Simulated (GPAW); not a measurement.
# MnCl2 monolayer: which magnetic order is lowest, part 2 of 2

Does MnCl2 monolayer prefer parallel or opposed moments, or none?

GPAW 26.7.0; LDA; plane waves with GPAW's PAW setups, scalar-relativistic.

So far. Step 2 (Run 1 (ferro +)): After 21 cycles the largest moment stands at 4.32 μB. Step 3 (Order 2, typed as antiferro q=(0,1/2,0) +-): It lies 16.7 meV a seeded atom under the first start, and its largest moment is 4.30 μB against 4.32 μB.

## Step 4: Order 3, typed as no spin polarisation

A run without seeds gives the energy of the state without moments.

File nospin.py:

```python
import json
import numpy as np
from ase import Atoms
from ase.parallel import paropen, parprint
from gpaw import GPAW

atoms = Atoms(['Mn', 'Cl', 'Cl'],
    cell=[[3.686, 0.0, 0.0],
         [-1.843, 3.19217, 0.0],
         [0.0, 0.0, 17.911667]],
    scaled_positions=[[0.0, 0.0, 0.5],
         [0.666667, 0.333333, 0.581278],
         [0.333333, 0.666667, 0.418722]],
    pbc=True)
atoms.calc = GPAW(mode={'name': 'pw', 'ecut': 550},
    xc='LDA',
    kpts={'size': (6, 6, 1), 'gamma': True},
    occupations={'name': 'fermi-dirac', 'width': 0.02},
    convergence={'density': 1e-05, 'energy': 1e-05},
    maxiter=200,
    symmetry={'tolerance': 1e-4},
    txt='nospin.txt')
e = atoms.get_potential_energy(force_consistent=True)
res = {'free_energy': e, 'energy_sigma0': atoms.get_potential_energy(), 'fermi_energy': atoms.calc.get_fermi_level()}
parprint(f'free energy: {e:.6f} eV')
atoms.calc.write('nospin.gpw')
with paropen('results.json', 'w') as f:
    json.dump(res, f)
```

On the command line:

```console
OMP_NUM_THREADS=1 mpirun -n 2 gpaw python nospin.py > nospin.log
```

Numbers of over 12 decimals in the logs are rounded to 6 here.

Output:

```text
free energy: -15.039897 eV

--- nospin.txt ---
Input parameters:
  mode=PW(ecut=550),
  convergence={'density': 1e-05, 'energy': 1e-05},
  kpts=MonkhorstPack(size=(6, 6, 1), gamma=True),
  maxiter=200,
  occupations=Occupations(name='fermi-dirac', width=0.02),
  symmetry=Symmetry(tolerance=0.0001),
  xc=XC(name='LDA')

Diagonalizing LCAO Hamiltonian
Converting LCAO to pw mode

            Cl

       Mnl

[...]
|          0 |       -80.890 |     2.000 |
|        ... |               |           |
|          7 |        -6.565 |     2.000 |
|          8 |        -6.565 |     2.000 |
|          9 |        -5.993 |     2.000 |
|         10 |        -5.558 |     2.000 |
[...]
|         17 |         0.281 |     0.000 |
|         18 |         1.747 |     0.000 |
|         19 |         2.654 |     0.000 |
|         20 |         2.755 |     0.000 |

No gap
No difference between direct/indirect transitions

[key lines of the parts left out:]
Free energy:     -15.039897
Converged in 21 steps
dipole moment: (-4.093185, -7.089605, 0.000021)  # |e|*Ang
Fermi level: -2.593
```

The job ended after 14 s (2 MPI ranks of Arm Neoverse V2, shared host; peak memory 0.44 GiB).

Numbers from this step:

```
final state : non-magnetic (no spin polarisation)
```

It lies 2525 meV a seeded atom over the first start.

## Step 5: An attempt with other settings

An input with a fault is tried, to see how the program answers.

File run.py:

```python
import json
import numpy as np
from ase import Atoms
from ase.parallel import paropen, parprint
from gpaw import GPAW

atoms = Atoms(['Mn', 'Cl', 'Cl'],
    cell=[[3.686, 0.0, 0.0],
         [-1.843, 3.19217, 0.0],
         [0.0, 0.0, 17.911667]],
    scaled_positions=[[0.0, 0.0, 0.5],
         [0.666667, 0.333333, 0.581278],
         [0.333333, 0.666667, 0.418722]],
    pbc=True,
    magmoms=[4.5, 0.0, 0.0])
atoms.calc = GPAW(mode={'name': 'pw', 'ecut': 80},
    xc='LDA',
    kpts={'size': (6, 6, 1), 'gamma': True},
    occupations={'name': 'fermi-dirac', 'width': 0.02},
    convergence={'density': 1e-05, 'energy': 1e-05},
    maxiter=75,
    symmetry={'tolerance': 1e-4},
    txt='run.txt')
e = atoms.get_potential_energy(force_consistent=True)
res = {'free_energy': e, 'energy_sigma0': atoms.get_potential_energy(), 'fermi_energy': atoms.calc.get_fermi_level()}
res['moments'] = atoms.get_magnetic_moments().tolist()
res['total'] = atoms.get_magnetic_moment()
parprint('site moments (muB):', np.round(res['moments'], 3))
parprint(f"total moment: {res['total']:.3f} muB")
parprint(f'free energy: {e:.6f} eV')
atoms.calc.write('run.gpw')
with paropen('results.json', 'w') as f:
    json.dump(res, f)
```

On the command line:

```console
OMP_NUM_THREADS=1 mpirun -n 2 gpaw python run.py > run.log
```

Output:

```text
site moments (muB): [0.233 0.01  0.01 ]
total moment: 0.418 muB
free energy: 140.201958 eV

--- run.txt ---
Input parameters:
  mode=PW(ecut=80),
  convergence={'density': 1e-05, 'energy': 1e-05},
  kpts=MonkhorstPack(size=(6, 6, 1), gamma=True),
  maxiter=75,
  occupations=Occupations(name='fermi-dirac', width=0.02),
  symmetry=Symmetry(tolerance=0.0001),
  xc=XC(name='LDA')

Diagonalizing LCAO Hamiltonian
Converting LCAO to pw mode

            Cl

       Mnl

Atoms  # Å, Bohr magnetons
|   | symbol |         x |        y |         z |    initial magnetic moments |
|---|--------|-----------|----------|-----------|-----------------------------|
| 0 |     Mn |  0.000000 | 0.000000 |  8.955834 | ( 0.0000,  0.0000,  4.5000) |
| 1 |     Cl |  1.843002 | 1.064056 | 10.411658 | ( 0.0000,  0.0000,  0.0000) |
| 2 |     Cl | -0.000002 | 2.128114 |  7.500009 | ( 0.0000,  0.0000,  0.0000) |

Number of symmetries: 12

BZ-sampling:
  Number of BZ points: 36
  Number of IBZ points: 7

  Monkhorst-Pack size: [6, 6, 1]
  Monkhorst-Pack shift: [0.083333, 0.083333, 0.0]

Plane wave coefficients: 347
Cutoff: 80.0 eV

Spin-components: 2 (collinear spins)
Bands:           21
Projectors:      16
Spin-degeneracy: 1
Datatype:        complex128

Parallelization:
  kpt:    2
  domain: 1
  band:   1

Density:
  Valence electrons: 29.0
  Components: 2
  Grid points: [ 8  8 40]
  Charge: 0.0  # |e|

Potential:
  Grid points: [ 8  8 40]

[... setups left out ...]
Reference energy: -56493.731241  # eV

convergence criteria:
- Maximum integral of absolute [dens]ity change: 1e-05 electrons / valence electron
- Maximum [total energy] change in last 3 cyles: 1e-05 eV / valence electron
- Maximum integral of absolute [eigenst]ate change: 4e-08 eV^2 / valence electron
maximum number of iterations: 75

SCF iterations
|iter     |      energy | eigst |  dens |  magmom |
|---------|-------------|-------|-------|---------|
|iter:   1|       0s |   57.254729 | +0.43 |       |  +4.5010|
|iter:   2|       0s |   71.480646 | -1.09 | -0.30 |  +4.3064|
|iter:   3|       0s |   87.205505 | +1.18 | -0.33 |  -0.5896|
|iter:   4|       0s |  136.340022 | +0.20 | -0.42 |  +0.6815|
|iter:   5|       0s |  139.371266 | -0.55 | -0.75 |  +0.7021|
|iter:   6|       0s |  140.377161 | -0.43 | -1.05 |  +1.3017|
|iter:   7|       0s |  140.277230 | -1.24 | -1.38 |  +1.0090|
|iter:   8|       0s |  140.251041 | -1.81 | -1.70 |  +0.9354|
|iter:   9|       1s |  140.241737 | -3.43 | -1.90 |  +0.8175|
|iter:  10|       1s |  140.234758 | -4.07 | -2.14 |  +0.6498|
|iter:  11|       1s |  140.210191 | -4.65 | -2.52 |  +0.5756|
|iter:  12|       1s |  140.206696 | -3.15 | -2.55 |  +0.5250|
|iter:  13|       1s |  140.205699 | -3.72 | -2.64 |  +0.4760|
|iter:  14|       1s |  140.205382 | -4.01 | -2.72 |  +0.4174|
|iter:  15|       1s |  140.205113 | -4.28 | -3.23 |  +0.4244|
|iter:  16|       1s |  140.204955 | -4.45 | -3.50 |  +0.4295|
|iter:  17|       2s |  140.204961c| -6.49 | -3.68 |  +0.4206|
|iter:  18|       2s |  140.204966c| -7.43c| -4.06 |  +0.4166|
|iter:  19|       2s |  140.204964c| -7.82c| -4.67 |  +0.4174|
|iter:  20|       2s |  140.204964c| -8.06c| -5.26c|  +0.4177|

Converged in 20 steps
Energy contributions relative to reference atoms: (reference = -56493.731241)

Energy contributions:
  Kinetic:        -686.165506
  Coulomb:         761.433031
  Zero:              1.240602
  External:          0.000000
  Xc:               63.699843
  Entropy:          -0.006013
  Spinorbit:         0.000000
  ----------------------------
  Free energy:     140.201958
  Extrapolated:    140.204964

dipole moment: (-6.613572, -11.455044, 0.000020)  # |e|*Ang

Total magnetic moment: (0.000000, 0.000000, 0.417712)

Local magnetic moments
|        x |        y |        z |
|----------|----------|----------|
| 0.000000 | 0.000000 | 0.233438 |  # Mn   0
| 0.000000 | 0.000000 | 0.010376 |  # Cl   1
| 0.000000 | 0.000000 | 0.010376 |  # Cl   2

Fermi level: -2.295
Eigenvalues  # (at kpt = [0.000, 0.000, 0.000])
| band index |      eig [eV] | occ [0-1] |      eig [eV] | occ [0-1] |
|------------|---------------|-----------|---------------|-----------|
|          0 |      -123.369 |     1.000 |      -123.242 |     1.000 |
|        ... |               |           |               |           |
|          7 |        -6.815 |     1.000 |        -6.781 |     1.000 |
|          8 |        -6.658 |     1.000 |        -6.610 |     1.000 |
|          9 |        -6.655 |     1.000 |        -6.607 |     1.000 |
|         10 |        -6.545 |     1.000 |        -6.500 |     1.000 |
|         11 |        -6.542 |     1.000 |        -6.497 |     1.000 |
|         12 |        -3.837 |     1.000 |        -3.751 |     1.000 |
|         13 |        -3.572 |     1.000 |        -3.379 |     1.000 |
|         14 |        -3.571 |     1.000 |        -3.377 |     1.000 |
|         15 |        -1.816 |     0.000 |        -1.722 |     0.000 |
|         16 |        -1.727 |     0.000 |        -1.481 |     0.000 |
|         17 |        -1.726 |     0.000 |        -1.479 |     0.000 |
|         18 |        -0.398 |     0.000 |        -0.238 |     0.000 |
|         19 |         0.975 |     0.000 |         1.120 |     0.000 |
|         20 |         0.976 |     0.000 |         1.121 |     0.000 |

No gap
No difference between direct/indirect transitions
```

The job ended after 4.6 s (2 MPI ranks; peak memory 0.29 GiB).

The run converged, but its input is faulty, so its numbers are not to be trusted.

The fault in the input: a cutoff far too low.

The largest moment is 0.233 μB against 4.32 μB in the first run, and the free energy lies +158 eV from it.

So small a basis of waves describes the states badly; the cutoff must rise until moments and differences stand still.

## Step 6: Energies of the orders

These are free energies at a smearing of 0.02 eV, so its entropy term is in the differences. They are divided by the number of seeded atoms, so that cells of unlike size compare. Wavevectors q in the names are fractions of the reciprocal vectors of the first run's cell.

Orders:

```csv
start,final state,typed order kept,energy over the lowest (meV a seeded atom),largest site moment (μB),net moment (μB a primitive cell),mesh matched,CPU time (s)
ferro +,ferromagnetic,yes,16.71,4.323,5,yes,50.36
"antiferro q=(0,1/2,0) +-",antiferromagnetic,yes,0,4.297,0,yes,315.6
no spin polarisation,non-magnetic,-,2541,0,0,yes,27.48
```

## Step 7: What came out

```yaml
lowest_state_found: antiferromagnetic (typed antiferro q=(0,1/2,0) +-)
largest_site_moment: 4.30 μB
next_state: ferromagnetic, 16.7 meV a seeded atom higher
energy_gained_by_spin_polarisation: 2541 meV a seeded atom
```

What this shows: The lowest state found is antiferromagnetic, reached from the start antiferro q=(0,1/2,0) +-, with moments up to 4.30 μB. The next state costs 17 meV a seeded atom. This is the lowest of 3 finished starts, no proof of the ground state.

[Logs and program files are shortened in this print: banners, set-up blocks, solver, clock and traceback lines can be left out without a mark of their own.]

[Logs are printed without paths, hosts, clocks, repeated set-up lines and the standing remarks that a program may print on its own settings, such as how far it seeks lower states.]

[Hosts, paths, dates, database ids (printed as entryN), source tags and the programs' standing remarks are cut or masked in the printed files.]

[Where a cell is said to come from a database of computed structures, the database is the Materials Project.]
